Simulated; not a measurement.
**Simulated STM of Mo2COS MXene, 3 layers, AB**

What would an STM show on Mo2COS MXene, 3 layers, AB at several biases?

Method: plane-wave DFT, r2SCAN-D4, built-in PAW, in the first sound run; inputs show where later runs differ.

### Step 1. The structure

The cell holds 15 atoms: 3 S, 6 Mo, 3 C and 3 O. Cell: a = 3.025 Å, b = 3.025 Å, c = 73.754 Å, α = 90.0°, β = 90.0°, γ = 120.0°. Vacuum lies along c.

### Step 2. Relaxing the slab

The starting cell is a guess, so the in-plane lattice and the atoms are relaxed first, with the slab cut off from its images along the normal.

Contents of input.yaml:

```yaml
crystal:
  lattice:
    - [3.024736, 0.0, 0.0]
    - [-1.512368, 2.6194982157, 0.0]
    - [0.0, 0.0, 73.7540738247]
  atoms:
    - { symbol: S, position: [0.3333333333, 0.6666666667, 0.3552346147] }
    - { symbol: Mo, position: [0.6666666667, 0.3333333333, 0.3782619264] }
    - { symbol: C, position: [0.0, 0.0, 0.3944438154] }
    - { symbol: Mo, position: [0.3333333333, 0.6666666667, 0.4106257045] }
    - { symbol: O, position: [0.6666666667, 0.3333333333, 0.4250796779] }
    - { symbol: S, position: [0.6666666667, 0.3333333333, 0.4650774684] }
    - { symbol: Mo, position: [0.0, 0.0, 0.4881047801] }
    - { symbol: C, position: [0.3333333333, 0.6666666667, 0.5042866691] }
    - { symbol: Mo, position: [0.6666666667, 0.3333333333, 0.5204685582] }
    - { symbol: O, position: [0.0, 0.0, 0.5349225316] }
    - { symbol: S, position: [0.3333333333, 0.6666666667, 0.5749203221] }
    - { symbol: Mo, position: [0.6666666667, 0.3333333333, 0.5979476338] }
    - { symbol: C, position: [0.0, 0.0, 0.6141295229] }
    - { symbol: Mo, position: [0.3333333333, 0.6666666667, 0.6303114119] }
    - { symbol: O, position: [0.6666666667, 0.3333333333, 0.6447653853] }
  periodic: [true, true, false]
kpoints:
  mp_grid: { grid: [10, 10, 1] }
hamiltonian:
  xc: r2scan
  dispersion: d4
scf:
  occupations: { method: fermi_dirac, width: 0.05 }
  convergence: { dr2_threshold: 1.0e-09 }
relax:
  f_tol: 0.015
  max_steps: 90
  cell: {}
output:
  write_potential: true
  write_density: true
  volumetric_format: npy
```

Started as:

```console
$ dft run input.yaml --threads 8 --pin off --max-ram 12288MiB --backend cpu --events-out ev --progress --plain --runs-dir out
```

Numbers of over 12 decimals in the logs are rounded to 6 here.

The log of the run:

```text
Warning: relax.cell: scf.convergence.dr2_threshold = 1e-9 eV is looser than the 1.52582000904e-10 eV advised for a relaxation that steers and ends on the stress (1e-10 eV for each atom of the cell: 15, times the square of relax.cell.stress_2d_tol = 0.05 N/m over 31.4 Å (the atoms' height at the walk's start and 5 Å past either face), 1.595e-2 GPa, over a crystal's default 0.05). What an SCF threshold leaves in a stress goes as its square root, and in the free energy as the threshold itself, and one threshold admits the most on a small cell: [figures from the program's tests cut] Set scf.convergence.dr2_threshold to 1.52582000904e-10 eV or tighter. [rest of the remark cut]
Engine: dft, aarch64-unknown-linux-gnu
Pseudopotentials: kind: paw
Pseudopotential: S, paw, valence charge 6, recommended cutoff 500 eV (meta_gga), S.paw
Pseudopotential: Mo, paw, valence charge 14, recommended cutoff 500 eV (meta_gga), Mo.paw
Pseudopotential: C, paw, valence charge 4, recommended cutoff 500 eV (meta_gga), C.paw
Pseudopotential: O, paw, valence charge 6, recommended cutoff 500 eV (meta_gga), O.paw
Functional definition: r2SCAN
  parameter k0 = 0.174
  parameter k1 = 0.065
  parameter a1 = 4.9479
  exchange = r2scan_x(k0 = k0, k1 = k1, a1 = a1)
  correlation = r2scan_c
Crystal: 15 atoms, lattice volume = 584.375 Å³
Basis set: ecut = 500 eV, 15077 PW (Γ), exchange–correlation on 96×96×2160 points (64 copies of the dense FFT grid, shifted against one another)
Bands: 81, of which v1, the nominal top of the filled ones, is band 66 counted from 1 (65 counted from 0)
Symmetry: 6 space group operations
Space group: P3m1 (ITA 156), of the structure as read, at distance tolerance 8.4e-5 Å
k-points: 14 of 100 (time reversal used)
Non-local potential: S, projectors of the file, l = 0: 2, l = 1: 2, l = 2: 2
Non-local potential: Mo, projectors of the file, l = 0: 3, l = 1: 2, l = 2: 2, l = 3: 1
Non-local potential: C, projectors of the file, l = 0: 2, l = 1: 2, l = 2: 1
Non-local potential: O, projectors of the file, l = 0: 2, l = 1: 2, l = 2: 1
PAW form: soft (Blöchl's): semilocal exchange-correlation on the pseudo side does not see the compensation charge
PAW frozen core: S, regenerated for the run's functional (the file was generated under x = pbe(κ = 0.804, μ = 0.219515), c = pbe(β = 0.066725))
PAW frozen core: Mo, regenerated for the run's functional (the file was generated under x = pbe(κ = 0.804, μ = 0.219515), c = pbe(β = 0.066725))
PAW frozen core: C, regenerated for the run's functional (the file was generated under x = pbe(κ = 0.804, μ = 0.219515), c = pbe(β = 0.066725))
PAW frozen core: O, regenerated for the run's functional (the file was generated under x = pbe(κ = 0.804, μ = 0.219515), c = pbe(β = 0.066725))
PAW one-centre angular grid: S, 302 points (default); XC on 160 Gauss nodes
PAW one-centre angular grid: Mo, 590 points (default); XC on 160 Gauss nodes
PAW one-centre angular grid: C, 302 points (default); XC on 239 of its mesh's 2573 points in the sphere
PAW one-centre angular grid: O, 302 points (default); XC on 160 Gauss nodes
Initial density: superposition of atomic densities (neutral atoms: chi_scale 0, normalization atom), corrected by the library's trained network
Initial wavefunctions: pseudopotential atomic-orbital guess
Functional: x = r2scan, c = r2scan; τ floored in thin density (d = 2e-4 eV/Å³)
SCF iter   1: F=—  HF=-34987.526617 eV  |F-HF|=—  |Δ(HF+E_count)|=         —  Δρ=1.98e-2  dr2=2.46e2  dr2_τ=1.10e0  ethr=1.77e-3  ⟨swp⟩=12.9  Hψ=8086  notcnv=0  defer=10
preconditioner: auto → LDOS  [metal: Δε(μ)=0.027 eV  Ē_g=8.782 eV  σ=0.050 eV  W_gap=0.13  n_scr=48 (ndim 8)  ℏωp=14.1 eV  f_vac=0.669  D(μ)=8.34/eV (n_scr^D=36)  β→1.0]
SCF iter   2: F=—  HF=-34987.061295 eV  |F-HF|=—  |Δ(HF+E_count)|=   4.65e-1  Δρ=9.08e-3  dr2=2.68e0  dr2_τ=3.62e-1  ethr=1.77e-3  ⟨swp⟩=4.1  Hψ=2712  notcnv=0  defer=36
SCF iter   3: F=—  HF=-34987.030752 eV  |F-HF|=—  |Δ(HF+E_count)|=   3.05e-2  Δρ=3.20e-3  dr2=8.04e-1  dr2_τ=1.72e-2  ethr=1.77e-3  ⟨swp⟩=2.9  Hψ=2208  notcnv=0  defer=36
SCF iter   4: F=—  HF=-34987.016780 eV  |F-HF|=—  |Δ(HF+E_count)|=   1.40e-2  Δρ=1.11e-3  dr2=3.42e-2  dr2_τ=7.80e-4  ethr=6.09e-4  ⟨swp⟩=2.8  Hψ=1473  notcnv=0  defer=37
SCF iter   5: F=—  HF=-34987.022505 eV  |F-HF|=—  |Δ(HF+E_count)|=   5.72e-3  Δρ=7.15e-4  dr2=6.25e-3  dr2_τ=3.84e-4  ethr=2.59e-5  ⟨swp⟩=3.3  Hψ=2618  notcnv=0  defer=35
SCF iter   6: F=—  HF=-34987.021641 eV  |F-HF|=—  |Δ(HF+E_count)|=   8.63e-4  Δρ=2.35e-4  dr2=1.04e-3  dr2_τ=8.06e-5  ethr=4.74e-6  ⟨swp⟩=3.1  Hψ=2547  notcnv=0  defer=35
SCF iter   7: F=—  HF=-34987.021593 eV  |F-HF|=—  |Δ(HF+E_count)|=   4.81e-5  Δρ=7.86e-5  dr2=4.11e-4  dr2_τ=5.12e-6  ethr=7.87e-7  ⟨swp⟩=3.1  Hψ=2357  notcnv=0  defer=35
SCF iter   8: F=—  HF=-34987.021582 eV  |F-HF|=—  |Δ(HF+E_count)|=   1.08e-5  Δρ=1.99e-5  dr2=6.82e-6  dr2_τ=2.96e-7  ethr=3.12e-7  ⟨swp⟩=2.1  Hψ=1557  notcnv=0  defer=35
SCF iter   9: F=—  HF=-34987.021526 eV  |F-HF|=—  |Δ(HF+E_count)|=   5.60e-5  Δρ=1.69e-5  dr2=3.66e-6  dr2_τ=1.83e-7  ethr=5.17e-9  ⟨swp⟩=3.6  Hψ=2790  notcnv=0  defer=35
SCF iter  10: F=—  HF=-34987.021526 eV  |F-HF|=—  |Δ(HF+E_count)|=   3.31e-7  Δρ=4.58e-6  dr2=7.12e-7  dr2_τ=1.49e-8  ethr=2.77e-9  ⟨swp⟩=2.7  Hψ=1910  notcnv=0  defer=35
SCF iter  11: F=—  HF=-34987.021526 eV  |F-HF|=—  |Δ(HF+E_count)|=   3.37e-8  Δρ=2.09e-6  dr2=1.05e-7  dr2_τ=3.28e-9  ethr=5.39e-10  ⟨swp⟩=3.1  Hψ=2138  notcnv=0  defer=35
SCF iter  12: F=—  HF=-34987.021526 eV  |F-HF|=—  |Δ(HF+E_count)|=   2.27e-8  Δρ=7.02e-7  dr2=1.54e-8  dr2_τ=4.02e-10  ethr=7.98e-11  ⟨swp⟩=3.4  Hψ=2269  notcnv=0  defer=35
SCF iter  13: F=-34987.021526 eV  HF=-34987.021526 eV  |F-HF|=2.55e-9  |Δ(HF+E_count)|=   2.70e-9  Δρ=1.62e-7  dr2=3.52e-10  dr2_τ=1.85e-11  ethr=1.00e-12  ⟨swp⟩=12.0  Hψ=11832  notcnv=0
SCF 1 converged in 13 iterations: F = -34987.021526 eV  dr2 = 3.52e-10
  greatest PAW one-centre occupation: 0.997 electrons in one spin orbital (limit 2), on the Mo atom at site 1 (counted from 0), in its partial waves of l = 0
relax step   1: F+E_penalty+E_count = -34987.02152603 eV  Δ(F+E_penalty+E_count) = +0.000e0 eV  max|allowed force component| = 1.082e0 eV/Å  Δτ_max = 0.0000 Å  P = +30.514 N/m  Ω = 584.375 Å³  fix = [c, alpha, beta]  reactions: c +0.000 N/m  (13 SCF iters, accepted)
Crystal: 15 atoms, lattice volume = 628.826 Å³
Basis set: ecut = 500 eV, 15941 PW (Γ), exchange–correlation on 96×96×2160 points (64 copies of the dense FFT grid, shifted against one another)
Initial density: handed on by an earlier stage of this run
[...]
relax step   7: F+E_penalty+E_count = -34987.90238622 eV  Δ(F+E_penalty+E_count) = -2.236e-3 eV  max|allowed force component| = 4.378e-2 eV/Å  Δτ_max = 0.1084 Å  P = +0.017 N/m  Ω = 636.245 Å³  energy of the carried Pulay correction = -7.042e-3 eV  fix = [c, alpha, beta]  reactions: c +0.000 N/m  (11 SCF iters, accepted)
[...]
relax step   8: F+E_penalty+E_count = -34987.90259570 eV  Δ(F+E_penalty+E_count) = -2.095e-4 eV  max|allowed force component| = 1.244e-2 eV/Å  Δτ_max = 0.0234 Å  P = -0.046 N/m  Ω = 636.270 Å³  energy of the carried Pulay correction = -7.046e-3 eV  fix = [c, alpha, beta]  reactions: c -0.000 N/m  (10 SCF iters, accepted)
Initial wavefunctions: pseudopotential atomic-orbital guess (no wavefunctions were taken with the density)
iter 1 solved again at ethr=7.49e-7 eV; its pass at ethr=3.10e-3 eV (dr2=9.89e-4 eV) is discarded
SCF iter   1: F=—  HF=-34987.906683 eV  |F-HF|=—  |Δ(HF+E_count)|=         —  Δρ=2.28e-4  dr2=1.63e-5  dr2_τ=1.04e-4  ethr=7.49e-7  ⟨swp⟩=6.6  Hψ=13285  notcnv=0
preconditioner: auto → LDOS  [metal: Δε(μ)=0.007 eV  Ē_g=8.265 eV  σ=0.050 eV  W_gap=0.03  n_scr=48 (ndim 8)  ℏωp=13.5 eV  f_vac=0.681  D(μ)=9.12/eV (n_scr^D=36)  β→1.0]
SCF iter   2: F=—  HF=-34987.909490 eV  |F-HF|=—  |Δ(HF+E_count)|=   2.81e-3  Δρ=1.43e-5  dr2=1.02e-6  dr2_τ=2.38e-7  ethr=1.24e-8  ⟨swp⟩=4.4  Hψ=3437  notcnv=0
SCF iter   3: F=—  HF=-34987.909439 eV  |F-HF|=—  |Δ(HF+E_count)|=   5.06e-5  Δρ=5.46e-6  dr2=4.10e-7  dr2_τ=2.60e-8  ethr=7.70e-10  ⟨swp⟩=3.3  Hψ=2712  notcnv=0
SCF iter   4: F=—  HF=-34987.909439 eV  |F-HF|=—  |Δ(HF+E_count)|=   2.53e-8  Δρ=1.32e-6  dr2=1.04e-8  dr2_τ=5.68e-10  ethr=3.10e-10  ⟨swp⟩=3.4  Hψ=2272  notcnv=0
SCF iter   5: F=—  HF=-34987.909439 eV  |F-HF|=—  |Δ(HF+E_count)|=   6.37e-9  Δρ=3.40e-7  dr2=1.55e-9  dr2_τ=2.65e-10  ethr=1.00e-12  ⟨swp⟩=20.2  Hψ=13167  notcnv=0
SCF iter   6: F=-34987.909439 eV  HF=-34987.909439 eV  |F-HF|=7.13e-10  |Δ(HF+E_count)|=   2.64e-9  Δρ=1.04e-7  dr2=8.66e-11  dr2_τ=7.08e-12  ethr=1.00e-12  ⟨swp⟩=11.9  Hψ=8620  notcnv=0
SCF 9 converged in 6 iterations: F = -34987.909439 eV  dr2 = 8.66e-11
relax step   9: F+E_penalty+E_count = -34987.90943912 eV  Δ(F+E_penalty+E_count) = -6.843e-3 eV  max|allowed force component| = 1.234e-2 eV/Å  Δτ_max = 0.0000 Å  P = -0.041 N/m  Ω = 636.270 Å³  fix = [c, alpha, beta]  reactions: c -0.000 N/m  stress off target by 4.10e-2 N/m on what of the cell is left free  SCF on the basis re-selected at this cell (its energy is not comparable with the rows above)  (6 SCF iters)
basis re-selected at this cell: Δ(F+E_penalty+E_count) = -6.843e-3 eV, ΔP = +0.005 N/m vs the last step (what re-selecting the basis moved, of the pressure what is left beyond the Pulay correction that the steps carried, after the strain that the cell walked since its last selection, with what the two solves' SCF thresholds leave and, on support functions, any second-order correction that the steps lacked; it is no m [...]
WARN: The output density's exchange-correlation potential varies sharply where the density is thin. Do not read a vacuum level from v_tot or v_xc, or from such a field of the output density. On a cell that repeats whose density bears no net charge and no dipole along the vacuum's axis use v_es (v_loc + v_h of the components); under efield.dipole_correction with no amplitude use v_es + v_field, which holds any externa [...]
SCF converged after 6 iterations
Free energy (F): -34987.909439 eV
Harris-Foulkes:  -34987.909439 eV  (|F-HF|=7.13e-10)
Internal energy: -34987.840180 eV  (E = F + TS)
E sigma→0 (E₀):  -34987.874809 eV
Entropy (-TS):   -0.069259 eV (-4.617 meV/atom)
Fermi energy:    -5.857229 eV
--- Per-component energies (eV) ---
  E_band       = -3464.699905
  E_kinetic    = 3759.706665
  E_local      = -1982505.171098  (includes V_loc(G=0)·N_el)
  E_nonlocal   = 1155.022181
  E_hartree    = 988660.753873
  E_xc         = -1710.910173
  E_vxc        = -2336.225140  (∫ρ·V_xc dr)
  E_paw        = -21908.414377  (= ΣΔE_a)
  E_vpaw       = -1004.787245  (= ΣTr[D̂ρ^β])
  E_aug_tail   = 0.002951  (compensation charges beyond the density's cutoff)
  E_vtau       = 145.243497  (kinetic-family band-sum trace: ∫τ·v_τ [+ j·A + Jᵃ·Aᵃ] dr)
  E_ewald      = 977564.880288
  E_disp       = -1.883824  (pairwise vdW)
  E_core_change = -1.826666  (= ΣΔE_core)
  E_smearing   = -0.069259  (= −TS)
  E_closure    = -0.000000  (closes the sum)
  Σ components = -34987.909439   (vs F -34987.909439, Δ=0.00e0)
--- Forces (eV/Å), atoms counted from 1 ---
  atom   1  S      0.00000000     0.00000000    -0.00005775
  atom   2  Mo     0.00000000    -0.00000000    -0.00084903
  atom   3  C     -0.00000000     0.00000000    -0.00227359
  atom   4  Mo    -0.00000000     0.00000000     0.00509580
  atom   5  O     -0.00000000    -0.00000000     0.00174681
  atom   6  S     -0.00000000     0.00000000    -0.00674722
  atom   7  Mo    -0.00000000    -0.00000000     0.01104040
  atom   8  C      0.00000000     0.00000000    -0.01233683
  atom   9  Mo    -0.00000000     0.00000000     0.00678867
  atom  10  O      0.00000000    -0.00000000    -0.00310464
  atom  11  S      0.00000000     0.00000000     0.00321820
  atom  12  Mo    -0.00000000    -0.00000000     0.00629738
  atom  13  C      0.00000000     0.00000000    -0.00895978
  atom  14  Mo    -0.00000000     0.00000000     0.00455885
  atom  15  O      0.00000000    -0.00000000    -0.00432840
  max |Σ_I F_I| component: 8.89e-5 eV/Å
--- 2D stress c σ (N/m, compression-positive) ---
       -0.040963       0.000000      -0.000000
        0.000000      -0.040963       0.000000
       -0.000000       0.000000      -0.000000
  P = ½ c Tr σ = -0.0410 N/m
--- Band table (eV; the first three rows and the last of 14) ---
  k-point 0: bands = [... 62 lower, -6.8014, -6.8014, -6.7799, -6.7799, -6.7357, -6.6456, -6.5537, -5.4447, ... 11 higher]
  k-point 1: bands = [... 62 lower, -7.4026, -6.6432, -6.6223, -6.5963, -6.2018, -6.1492, -6.0812, -5.2981, ... 11 higher]
  k-point 2: bands = [... 62 lower, -7.8849, -6.5332, -6.5182, -6.4907, -5.8380, -5.7545, -5.6349, -5.1112, ... 11 higher]
  k-point 13: bands = [... 62 lower, -6.7166, -6.4628, -6.3941, -6.3793, -5.8569, -5.8408, -5.7923, -4.6626, ... 11 higher]
  the weakly bound empty levels are not read free of the cell's end (no_gap_told)
--- Relaxed structure (8 steps of the walk, 7 accepted, 1 SCFs on fresh bases) ---
  F+E_penalty+E_count = -34987.90943912 eV   max|allowed force component| = 1.234e-2 eV/Å   (the final SCF, on the basis selected at the relaxed cell)
  cell:  # Å, volume = 636.2701 Å³
    - [3.156185, 0, 0]
    - [-1.578092, 2.733336, 0]
    - [0, 0, 73.7540738247]
  atoms:
    - { symbol: S, position: [0.333333, 0.666667, 0.359106] }
    - { symbol: Mo, position: [0.666667, 0.333333, 0.381402] }
    - { symbol: C, position: [-1.8257000845975394e-17, -1.850371707681668e-17, 0.396251] }
    - { symbol: Mo, position: [0.333333, 0.666667, 0.410884] }
    - { symbol: O, position: [0.666667, 0.333333, 0.425449] }
    - { symbol: S, position: [0.666667, 0.333333, 0.469202] }
    - { symbol: Mo, position: [-1.8257000845975446e-17, -1.8503717076816783e-17, 0.491460] }
    - { symbol: C, position: [0.333333, 0.666667, 0.506386] }
    - { symbol: Mo, position: [0.666667, 0.333333, 0.520966] }
    - { symbol: O, position: [-1.8257000845975394e-17, -1.850371707681668e-17, 0.535618] }
    - { symbol: S, position: [0.333333, 0.666667, 0.572844] }
    - { symbol: Mo, position: [0.666667, 0.333333, 0.595072] }
    - { symbol: C, position: [-1.8257000845975394e-17, -1.850371707681668e-17, 0.610038] }
    - { symbol: Mo, position: [0.333333, 0.666667, 0.624722] }
    - { symbol: O, position: [0.666667, 0.333333, 0.639179] }
```

Run time: 3.8 min. Hardware: 8 threads of Arm Neoverse V2, shared host; peak memory 3.6 GiB; 30 min of CPU time.

This run has no spin polarisation, although Mo can carry a moment.

Relaxation path:

```
step  energy less that of the first step (eV)  largest force component (eV/Å)  volume (Å³)
   1                                   0.0000                          1.0825       584.37
   2                                  -0.7554                          1.1065       628.83
   3                                  -0.7122                          0.6057       653.74
   4                                  -0.8628                          0.1464       635.75
   5                                  -0.8740                          0.0717       636.24
   6                                  -0.8786                          0.0171       635.81
   7                                  -0.8809                          0.0438       636.25
   8                                  -0.8811                          0.0124       636.27
  9*                                  -0.8879                          0.0123       636.27
```

Relaxation steps marked * repeat the geometry before them on a plane-wave basis chosen anew for their cell, so energy and pressure can jump there. Relaxation step 3 was tried and not accepted.

Forces are held to the 6 operations that the run works with; a distortion that breaks them can't arise in this run.

```
cell as run  before  after  change
      a (Å)   3.025  3.156  +4.3 %
      b (Å)   3.025  3.156  +4.3 %
```

The atoms that moved most (Å, along periodic axes as changes of fractional coordinates times the final cell, across vacuum about the mean position):

```
atom     dx     dy      dz  length
Mo14  0.000  0.000  -0.412   0.412
 O15  0.000  0.000  -0.412   0.412
  S6  0.000  0.000   0.304   0.304
 C13  0.000  0.000  -0.302   0.302
  S1  0.000  0.000   0.286   0.286
 Mo7  0.000  0.000   0.247   0.247
 Mo2  0.000  0.000   0.232   0.232
Mo12  0.000  0.000  -0.212   0.212
```

Final coordinates:

```cif
data_structure
_symmetry_space_group_name_H-M 'P 1'
_symmetry_Int_Tables_number 1
_cell_length_a 3.1562
_cell_length_b 3.1562
_cell_length_c 73.7541
_cell_angle_alpha 90.000
_cell_angle_beta 90.000
_cell_angle_gamma 120.000
_cell_volume 636.27
loop_
_atom_site_label
_atom_site_type_symbol
_atom_site_fract_x
_atom_site_fract_y
_atom_site_fract_z
_atom_site_occupancy
S1 S 0.33333 0.66667 0.35911 1
Mo2 Mo 0.66667 0.33333 0.38140 1
C3 C 0.00000 0.00000 0.39625 1
Mo4 Mo 0.33333 0.66667 0.41088 1
O5 O 0.66667 0.33333 0.42545 1
S6 S 0.66667 0.33333 0.46920 1
Mo7 Mo 0.00000 0.00000 0.49146 1
C8 C 0.33333 0.66667 0.50639 1
Mo9 Mo 0.66667 0.33333 0.52097 1
O10 O 0.00000 0.00000 0.53562 1
S11 S 0.33333 0.66667 0.57284 1
Mo12 Mo 0.66667 0.33333 0.59507 1
C13 C 0.00000 0.00000 0.61004 1
Mo14 Mo 0.33333 0.66667 0.62472 1
O15 O 0.66667 0.33333 0.63918 1
```

This step gave:

```
energy at zero smearing : -34987.8748 eV
```

The lattice constant a goes from 3.025 to 3.156 Å.

(Part 1 of 4 ends here.)

[Logs are printed without paths, hosts, clocks, repeated set-up lines and the standing remarks that a program may print on its own settings, such as how far it seeks lower states.]

[Hosts, paths, dates, database ids (printed as entryN), source tags and the programs' standing remarks are cut or masked in the printed files.]
